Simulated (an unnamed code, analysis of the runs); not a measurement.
# Scatterers in a linear Tl chain, part 4 of 5

Aim: how strongly do single defects scatter electrons in this chain?

unnamed code; DFT PBE, plane waves, PAW; relaxation of a chain's period (the session's first sound run).

So far, conductance of the junction (G₀): step 7 (the open system, 12 atoms (run 2)) 2.12.

**8. Conductance and thermopower from T(E), 12 atoms**

This step: Landauer integrals over the computed T(E), interpolated linearly between its energies (analysis of the runs above).

Conductance and thermopower are moments of T(E) over the thermal window; sliding the window along E stands for a gate that leaves T(E) rigid.

Numbers from this step:

* conductance at 300 K, interpolated from T(E): 2.116 G₀
* thermopower at 300 K: -5.570 μV/K
* Lorenz number over L0: 0.8679

T(E) held rigid; rough near sharp steps of T(E). Table of conductance at 300 K by shift of the leads' level:

| shift of the leads' level (eV) | conductance at 300 K (G₀) |
| --- | --- |
| -1.20 | 0.0397 |
| -1.05 | 0.289 |
| -0.95 | 0.381 |
| -0.80 | 0.447 |
| -0.65 | 0.475 |
| -0.50 | 0.488 |
| -0.40 | 0.493 |
| -0.25 | 0.511 |
| -0.10 | 1.55 |
| 0.00 | 2.12 |
| 0.15 | 1.50 |
| 0.30 | 0.896 |
| 0.45 | 0.772 |
| 0.55 | 0.765 |
| 0.70 | 0.800 |
| 0.85 | 0.877 |
| 0.95 | 0.955 |
| 1.10 | 1.13 |
| 1.25 | 1.41 |
| 1.40 | 1.86 |
| 1.50 | 2.25 |
| 1.65 | 2.75 |

T(E) held rigid; rough near sharp steps of T(E). Table of thermopower at 300 K by shift of the leads' level:

```
shift of the leads' level (eV)  thermopower at 300 K (μV/K)
                         -1.20                         -207
                         -1.10                        -57.1
                         -1.00                        -19.7
                         -0.90                        -8.85
                         -0.80                        -4.59
                         -0.70                        -2.55
                         -0.60                        -1.47
                         -0.50                       -0.904
                         -0.40                       -0.688
                         -0.30                        -2.94
                         -0.20                        -46.3
                         -0.10                        -49.5
                          0.00                        -5.57
                          0.10                         23.8
                          0.20                         29.4
                          0.25                         22.4
                          0.35                         9.29
                          0.45                         2.62
                          0.55                       -0.684
                          0.65                        -2.67
                          0.75                        -4.17
                          0.85                        -5.54
                          0.95                        -6.96
                          1.05                        -8.56
                          1.15                        -10.4
                          1.25                        -12.4
                          1.35                        -13.9
                          1.45                        -13.9
                          1.55                        -11.2
                          1.65                        -5.68
```

The two levels move by half the bias each and T(E) is held rigid. The current from the zero-bias T(E) by bias:

```
bias (V)  current from the zero-bias T(E) (μA)
   0.000                                     0
   0.100                                  16.1
   0.200                                  30.7
   0.300                                  42.0
   0.400                                  49.9
   0.500                                  56.3
   0.600                                  61.9
   0.700                                  67.2
   0.800                                  72.2
   0.900                                  77.2
   1.000                                  82.0
   1.100                                  86.9
   1.200                                  91.7
   1.300                                  96.6
   1.400                                   101
   1.500                                   106
   1.600                                   111
   1.700                                   116
   1.800                                   122
   1.900                                   127
   2.000                                   132
```

By hand, Mott's formula: S = −(π²k²T/3e) d ln T/dE, and π²k²T/3e = 7.33 μV/K × eV at 300 K. The computed T is 1.92 at -0.075 eV and 2.17 at +0.065 eV, so d ln T/dE ≈ 0.875 per eV and S ≈ -6.42 μV/K, against -5.57 from the integrals.

The thermopower is -5.57 μV/K. The Lorenz ratio is 0.87, where the Wiedemann-Franz law gives 1. Moving the level by up to 0.1 eV either way gives -49 to 24 μV/K.

**9. Relaxing the junction, 13 atoms, spin none**

This step: DFT PBE, plane waves, PAW; relaxation of a junction in a chain, ends held (unnamed code).

System of this step: linear Tl chain, F placed at the side, top site. The cell holds 13 atoms: 12 Tl and 1 F. Its edges and angles: a = 7.500 Å, b = 7.500 Å, c = 36.323 Å, α = 90.0°, β = 90.0°, γ = 90.0°. Regions: held atoms, 8 atoms (8 Tl); free atoms, 5 atoms (4 Tl and 1 F). Vacuum lies along a and b. The structure's axis is c.

5 atoms at the defect are free to relax, while 8 stay where the perfect chain has them, so that the ends still repeat as a lead.

The input, input.yaml:

```yaml
crystal:
  lattice:
    - [7.5, 0.0, 0.0]
    - [0.0, 7.5, 0.0]
    - [0.0, 0.0, 36.3228171773]
  atoms:
    - { symbol: Tl, position: [0.5, 0.5, 0.0] }
    - { symbol: Tl, position: [0.5, 0.5, 0.083333333] }
    - { symbol: Tl, position: [0.5, 0.5, 0.166666667] }
    - { symbol: Tl, position: [0.5, 0.5, 0.25] }
    - { symbol: Tl, position: [0.5, 0.5, 0.333333333] }
    - { symbol: Tl, position: [0.5, 0.5, 0.416666667] }
    - { symbol: Tl, position: [0.5, 0.5, 0.5] }
    - { symbol: Tl, position: [0.5, 0.5, 0.583333333] }
    - { symbol: Tl, position: [0.5, 0.5, 0.666666667] }
    - { symbol: Tl, position: [0.5, 0.5, 0.75] }
    - { symbol: Tl, position: [0.5, 0.5, 0.833333333] }
    - { symbol: Tl, position: [0.5, 0.5, 0.916666667] }
    - { symbol: F, position: [0.5, 0.761253333, 0.5] }
kpoints:
  mp_grid: { grid: [1, 1, 2] }
scf:
  occupations: { method: fermi_dirac, width: 0.05 }
hamiltonian:
  xc: pbe
relax:
  constraints: [{ sites: [0, 1, 2, 3, 8, 9, 10, 11] }]
  f_tol: 0.03
  max_steps: 40
```

Launch:

```bash
$ dft run input.yaml --threads 4 --pin off --max-ram 8192MiB --backend cpu --events-out ev --progress --plain --runs-dir out
```

Numbers of over 12 decimals in the logs are rounded to 6 here.

The log of the run:

```text
[...]
Crystal: 13 atoms, lattice volume = 2043.158 Å³
Basis set: ecut = 420 eV, 40017 PW (Γ), exchange–correlation on 108×108×486 points (8 copies of the dense FFT grid, shifted against one another)
Bands: 98, of which v1, the nominal top of the filled ones, is band 82 counted from 1 (81 counted from 0)
Symmetry: 2 space group operations
k-points: 2
[...]
SCF iter   1: F=—  HF=-138126.007098 eV  |F-HF|=—  |Δ(HF+E_count)|=         —  Δρ=2.37e-3  dr2=5.12e0  ethr=1.77e-3  ⟨swp⟩=5.0  Hψ=622  notcnv=0
[...]
SCF iter  10: F=-138125.849496 eV  HF=-138125.849499 eV  |F-HF|=3.12e-6  |Δ(HF+E_count)|=   1.24e-6  Δρ=7.41e-6  dr2=4.38e-6  ethr=1.38e-8  ⟨swp⟩=4.0  Hψ=544  notcnv=0
SCF 1 converged in 10 iterations: F = -138125.849496 eV  dr2 = 4.38e-6
[...]
relax step   1: F+E_penalty+E_count = -138125.84949605 eV  Δ(F+E_penalty+E_count) = +0.000e0 eV  max|allowed force component| = 3.969e0 eV/Å  Δτ_max = 0.0000 Å  (10 SCF iters, dr2 threshold 2.25e-5 eV, accepted)
[...]
SCF iter   7: F=-138126.256431 eV  HF=-138126.256452 eV  |F-HF|=2.16e-5  |Δ(HF+E_count)|=   6.16e-6  Δρ=1.44e-5  dr2=2.83e-5  ethr=6.13e-8  ⟨swp⟩=3.0  Hψ=582  notcnv=0
SCF 2 converged in 7 iterations: F = -138126.256431 eV  dr2 = 2.83e-5
relax step   2: F+E_penalty+E_count = -138126.25643075 eV  Δ(F+E_penalty+E_count) = -4.069e-1 eV  max|allowed force component| = 1.069e0 eV/Å  Δτ_max = 0.0889 Å  (7 SCF iters, dr2 threshold 1.00e-4 eV, accepted)
[...]
SCF iter   6: F=-138126.444279 eV  HF=-138126.444290 eV  |F-HF|=1.12e-5  |Δ(HF+E_count)|=   8.46e-6  Δρ=1.58e-5  dr2=1.93e-5  ethr=4.39e-8  ⟨swp⟩=3.0  Hψ=776  notcnv=0
SCF 3 converged in 6 iterations: F = -138126.444279 eV  dr2 = 1.93e-5
relax step   3: F+E_penalty+E_count = -138126.44427883 eV  Δ(F+E_penalty+E_count) = -1.878e-1 eV  max|allowed force component| = 2.166e-1 eV/Å  Δτ_max = 0.1954 Å  (6 SCF iters, dr2 threshold 7.15e-5 eV, accepted)
[... from here on, the SCF cycles and remarks between the steps are left out ...]
relax step   4: F+E_penalty+E_count = -138126.56329958 eV  Δ(F+E_penalty+E_count) = -1.190e-1 eV  max|allowed force component| = 2.387e-1 eV/Å  Δτ_max = 0.1956 Å  (9 SCF iters, dr2 threshold 2.93e-6 eV, accepted)
relax step   5: F+E_penalty+E_count = -138126.62417896 eV  Δ(F+E_penalty+E_count) = -6.088e-2 eV  max|allowed force component| = 1.460e-1 eV/Å  Δτ_max = 0.1949 Å  (9 SCF iters, dr2 threshold 3.56e-6 eV, accepted)
relax step   6: F+E_penalty+E_count = -138126.67448544 eV  Δ(F+E_penalty+E_count) = -5.031e-2 eV  max|allowed force component| = 1.519e-1 eV/Å  Δτ_max = 0.2000 Å  (9 SCF iters, dr2 threshold 7.98e-6 eV, accepted)
relax step   7: F+E_penalty+E_count = -138126.72618143 eV  Δ(F+E_penalty+E_count) = -5.170e-2 eV  max|allowed force component| = 2.050e-1 eV/Å  Δτ_max = 0.1936 Å  (9 SCF iters, dr2 threshold 8.64e-6 eV, accepted)
relax step   8: F+E_penalty+E_count = -138126.73724215 eV  Δ(F+E_penalty+E_count) = -1.106e-2 eV  max|allowed force component| = 4.439e-1 eV/Å  Δτ_max = 0.1949 Å  (7 SCF iters, dr2 threshold 4.20e-5 eV, accepted)
relax step   9: F+E_penalty+E_count = -138126.79056454 eV  Δ(F+E_penalty+E_count) = -5.332e-2 eV  max|allowed force component| = 7.909e-2 eV/Å  Δτ_max = 0.2000 Å  (7 SCF iters, dr2 threshold 1.00e-4 eV, accepted)
relax step  10: F+E_penalty+E_count = -138126.80843259 eV  Δ(F+E_penalty+E_count) = -1.787e-2 eV  max|allowed force component| = 3.372e-2 eV/Å  Δτ_max = 0.2000 Å  (11 SCF iters, accepted)
relax step  11: F+E_penalty+E_count = -138126.81594464 eV  Δ(F+E_penalty+E_count) = -7.512e-3 eV  max|allowed force component| = 4.055e-2 eV/Å  Δτ_max = 0.2000 Å  (10 SCF iters, accepted)
relax step  12: F+E_penalty+E_count = -138126.81861379 eV  Δ(F+E_penalty+E_count) = -2.669e-3 eV  max|allowed force component| = 3.467e-2 eV/Å  Δτ_max = 0.1387 Å  (11 SCF iters, accepted)
relax step  13: F+E_penalty+E_count = -138126.81920516 eV  Δ(F+E_penalty+E_count) = -5.914e-4 eV  max|allowed force component| = 1.019e-2 eV/Å  Δτ_max = 0.0410 Å  (9 SCF iters, accepted)
relax step  14: F+E_penalty+E_count = -138126.81996965 eV  Δ(F+E_penalty+E_count) = -7.645e-4 eV  max|allowed force component| = 3.283e-2 eV/Å  Δτ_max = 0.0654 Å  (10 SCF iters, accepted)
relax step  15: F+E_penalty+E_count = -138126.82225711 eV  Δ(F+E_penalty+E_count) = -2.287e-3 eV  max|allowed force component| = 5.538e-2 eV/Å  Δτ_max = 0.1955 Å  (11 SCF iters, accepted)
relax step  16: F+E_penalty+E_count = -138126.82553982 eV  Δ(F+E_penalty+E_count) = -3.283e-3 eV  max|allowed force component| = 8.740e-2 eV/Å  Δτ_max = 0.1904 Å  (8 SCF iters, dr2 threshold 3.07e-6 eV, accepted)
relax step  17: F+E_penalty+E_count = -138126.83280835 eV  Δ(F+E_penalty+E_count) = -7.269e-3 eV  max|allowed force component| = 2.392e-2 eV/Å  Δτ_max = 0.1906 Å  (7 SCF iters, dr2 threshold 7.64e-6 eV, accepted)
relax step  18: F+E_penalty+E_count = -138126.83281027 eV  Δ(F+E_penalty+E_count) = -1.916e-6 eV  max|allowed force component| = 2.414e-2 eV/Å  Δτ_max = 0.0000 Å  (4 SCF iters, accepted)
relax step  19: F+E_penalty+E_count = -138126.84138026 eV  Δ(F+E_penalty+E_count) = -8.570e-3 eV  max|allowed force component| = 3.014e-2 eV/Å  Δτ_max = 0.1949 Å  (10 SCF iters, accepted)
relax step  20: F+E_penalty+E_count = -138126.85291685 eV  Δ(F+E_penalty+E_count) = -1.154e-2 eV  max|allowed force component| = 3.899e-2 eV/Å  Δτ_max = 0.1956 Å  (8 SCF iters, dr2 threshold 9.08e-7 eV, accepted)
relax step  21: F+E_penalty+E_count = -138126.86616159 eV  Δ(F+E_penalty+E_count) = -1.324e-2 eV  max|allowed force component| = 5.952e-2 eV/Å  Δτ_max = 0.1940 Å  (8 SCF iters, dr2 threshold 1.52e-6 eV, accepted)
relax step  22: F+E_penalty+E_count = -138126.88132340 eV  Δ(F+E_penalty+E_count) = -1.516e-2 eV  max|allowed force component| = 7.591e-2 eV/Å  Δτ_max = 0.1942 Å  (7 SCF iters, dr2 threshold 3.54e-6 eV, accepted)
relax step  23: F+E_penalty+E_count = -138126.89784472 eV  Δ(F+E_penalty+E_count) = -1.652e-2 eV  max|allowed force component| = 9.291e-2 eV/Å  Δτ_max = 0.1991 Å  (7 SCF iters, dr2 threshold 5.76e-6 eV, accepted)
relax step  24: F+E_penalty+E_count = -138126.91492648 eV  Δ(F+E_penalty+E_count) = -1.708e-2 eV  max|allowed force component| = 6.895e-2 eV/Å  Δτ_max = 0.1933 Å  (7 SCF iters, dr2 threshold 8.63e-6 eV, accepted)
relax step  25: F+E_penalty+E_count = -138126.93061970 eV  Δ(F+E_penalty+E_count) = -1.569e-2 eV  max|allowed force component| = 4.143e-2 eV/Å  Δτ_max = 0.1964 Å  (8 SCF iters, dr2 threshold 2.62e-6 eV, accepted)
relax step  26: F+E_penalty+E_count = -138126.94276165 eV  Δ(F+E_penalty+E_count) = -1.214e-2 eV  max|allowed force component| = 5.125e-2 eV/Å  Δτ_max = 0.1935 Å  (11 SCF iters, accepted)
relax step  27: F+E_penalty+E_count = -138126.94834733 eV  Δ(F+E_penalty+E_count) = -5.586e-3 eV  max|allowed force component| = 1.297e-1 eV/Å  Δτ_max = 0.1916 Å  (10 SCF iters, dr2 threshold 9.49e-7 eV, accepted)
relax step  28: F+E_penalty+E_count = -138126.94142205 eV  Δ(F+E_penalty+E_count) = +6.925e-3 eV  max|allowed force component| = 2.348e-1 eV/Å  Δτ_max = 0.1935 Å  (7 SCF iters, dr2 threshold 1.68e-5 eV, rejected (line search))
relax step  29: F+E_penalty+E_count = -138126.95292821 eV  Δ(F+E_penalty+E_count) = -4.581e-3 eV  max|allowed force component| = 1.432e-2 eV/Å  Δτ_max = 0.0704 Å  (11 SCF iters, accepted)
SCF iter   1: F=—  HF=-138126.956661 eV  |F-HF|=—  |Δ(HF+E_count)|=         —  Δρ=6.43e-4  dr2=4.60e-2  ethr=3.51e-4  ⟨swp⟩=3.5  Hψ=458  notcnv=0
[...]
SCF iter  10: F=-138126.953266 eV  HF=-138126.953266 eV  |F-HF|=3.06e-8  |Δ(HF+E_count)|=   7.33e-9  Δρ=7.26e-7  dr2=4.15e-8  ethr=6.13e-11  ⟨swp⟩=4.0  Hψ=569  notcnv=0
SCF 30 converged in 10 iterations: F = -138126.953266 eV  dr2 = 4.15e-8
relax step  30: F+E_penalty+E_count = -138126.95326612 eV  Δ(F+E_penalty+E_count) = -3.379e-4 eV  max|allowed force component| = 5.028e-3 eV/Å  Δτ_max = 0.0543 Å  (10 SCF iters, accepted)
[...]
SCF converged after 10 iterations
Free energy (F): -138126.953266 eV
[...]
Internal energy: -138126.706555 eV  (E = F + TS)
E sigma→0 (E₀):  -138126.829911 eV
Entropy (-TS):   -0.246711 eV (-18.978 meV/atom)
Fermi energy:    -0.616441 eV
[...]
--- Forces (eV/Å), atoms counted from 1 ---
  atom   1  Tl     0.00000000     0.03342794    -0.00178852
  atom   2  Tl     0.00000000    -0.02389253     0.04544414
  atom   3  Tl     0.00000000    -0.03054379     0.03571865
  atom   4  Tl     0.00000000     0.02841421     0.15315193
  atom   5  Tl     0.00000000    -0.00414920     0.00165732
  atom   6  Tl     0.00000000     0.00341836     0.00322715
  atom   7  Tl     0.00000000    -0.00430838    -0.00404901
  atom   8  Tl     0.00000000     0.00045377    -0.00502842
  atom   9  Tl     0.00000000     0.07440158    -0.20737396
  atom  10  Tl     0.00000000    -0.10273876     0.14186355
  atom  11  Tl     0.00000000     0.04511857    -0.09144770
  atom  12  Tl     0.00000000    -0.02029752    -0.07472383
  atom  13  F      0.00000000     0.00071950     0.00330908
  max |Σ_I F_I| component: 3.96e-5 eV/Å
--- Band table (eV) ---
  k-point 0: bands = [... 78 lower, -0.9503, -0.7288, -0.6728, -0.6226, -0.5757, -0.5253, -0.2390, -0.2011, ... 12 higher]
  k-point 1: bands = [... 78 lower, -0.7224, -0.7193, -0.6888, -0.6489, -0.4729, -0.4585, -0.4252, -0.3275, ... 12 higher]
--- Relaxed structure (30 steps of the walk, 29 accepted, 0 SCFs on fresh bases) ---
  F+E_penalty+E_count = -138126.95326612 eV   max|allowed force component| = 5.028e-3 eV/Å
  atoms:
    - { symbol: Tl, position: [0.5, 0.5, 0.0] }
    - { symbol: Tl, position: [0.5, 0.5, 0.083333333] }
    - { symbol: Tl, position: [0.5, 0.5, 0.166666667] }
    - { symbol: Tl, position: [0.5, 0.5, 0.25] }
    - { symbol: Tl, position: [0.5, 0.359713, 0.329103] }
    - { symbol: Tl, position: [0.5, 0.456535, 0.412626] }
    - { symbol: Tl, position: [0.5, 0.267613, 0.496124] }
    - { symbol: Tl, position: [0.5, 0.275687, 0.586513] }
    - { symbol: Tl, position: [0.5, 0.5, 0.666666667] }
    - { symbol: Tl, position: [0.5, 0.5, 0.750000] }
    - { symbol: Tl, position: [0.5, 0.5, 0.833333333] }
    - { symbol: Tl, position: [0.5, 0.5, 0.916666667] }
    - { symbol: F, position: [0.5, 0.501096, 0.540596] }
```

Run time: 3.3 min. Hardware: 4 threads of Arm Neoverse V2, shared host; peak memory 2.3 GiB; 13 min of CPU time.

This run has no spin polarisation although its electron count is odd.

The steps of the relaxation (22 of 30):

```csv
step,energy less that of the first step (eV),largest force component (eV/Å)
1,0.0000,3.9690
2,-0.4069,1.0695
4,-0.7138,0.2387
5,-0.7747,0.1460
7,-0.8767,0.2050
8,-0.8877,0.4439
9,-0.9411,0.0791
11,-0.9664,0.0405
12,-0.9691,0.0347
13,-0.9697,0.0102
15,-0.9728,0.0554
16,-0.9760,0.0874
18,-0.9833,0.0241
19,-0.9919,0.0301
20,-1.0034,0.0390
22,-1.0318,0.0759
23,-1.0483,0.0929
24,-1.0654,0.0690
26,-1.0933,0.0513
27,-1.0989,0.1297
29,-1.1034,0.0143
30,-1.1038,0.0050
```

Relaxation step 28 was tried and not accepted.

The atoms that moved most (Å):

```
atom     dx      dy      dz  length
 F13  0.000  -1.951   1.475   2.446
 Tl7  0.000  -1.743  -0.141   1.749
 Tl8  0.000  -1.682   0.115   1.686
 Tl5  0.000  -1.052  -0.154   1.063
 Tl6  0.000  -0.326  -0.147   0.358
```

The relaxed structure:

```cif
data_structure
_symmetry_space_group_name_H-M 'P 1'
_symmetry_Int_Tables_number 1
_cell_length_a 7.5000
_cell_length_b 7.5000
_cell_length_c 36.3228
_cell_angle_alpha 90.000
_cell_angle_beta 90.000
_cell_angle_gamma 90.000
_cell_volume 2043.16
loop_
_atom_site_label
_atom_site_type_symbol
_atom_site_fract_x
_atom_site_fract_y
_atom_site_fract_z
_atom_site_occupancy
Tl1 Tl 0.50000 0.50000 0.00000 1
Tl2 Tl 0.50000 0.50000 0.08333 1
Tl3 Tl 0.50000 0.50000 0.16667 1
Tl4 Tl 0.50000 0.50000 0.25000 1
Tl5 Tl 0.50000 0.35971 0.32910 1
Tl6 Tl 0.50000 0.45653 0.41263 1
Tl7 Tl 0.50000 0.26761 0.49612 1
Tl8 Tl 0.50000 0.27569 0.58651 1
Tl9 Tl 0.50000 0.50000 0.66667 1
Tl10 Tl 0.50000 0.50000 0.75000 1
Tl11 Tl 0.50000 0.50000 0.83333 1
Tl12 Tl 0.50000 0.50000 0.91667 1
F13 F 0.50000 0.50110 0.54060 1
```

Numbers from this step:

| Item | Value |
| --- | --- |
| energy at zero smearing | -138126.8299 eV |

The largest force component on a free atom ends at 0.005 eV/Å, under the limit of 0.03. F ends nearest to Tl at 2.37 Å and Tl at 2.38 Å. 3 atoms of the wire itself, hydrogen apart, moved by over 0.45 Å, up to 1.75 Å.

(Continued in part 5 of 5.)

[Logs are printed without paths, hosts, clocks, repeated set-up lines and the standing remarks that a program may print on its own settings, such as how far it seeks lower states.]

[Hosts, paths, dates, database ids (printed as entryN), source tags and the programs' standing remarks are cut or masked in the printed files.]
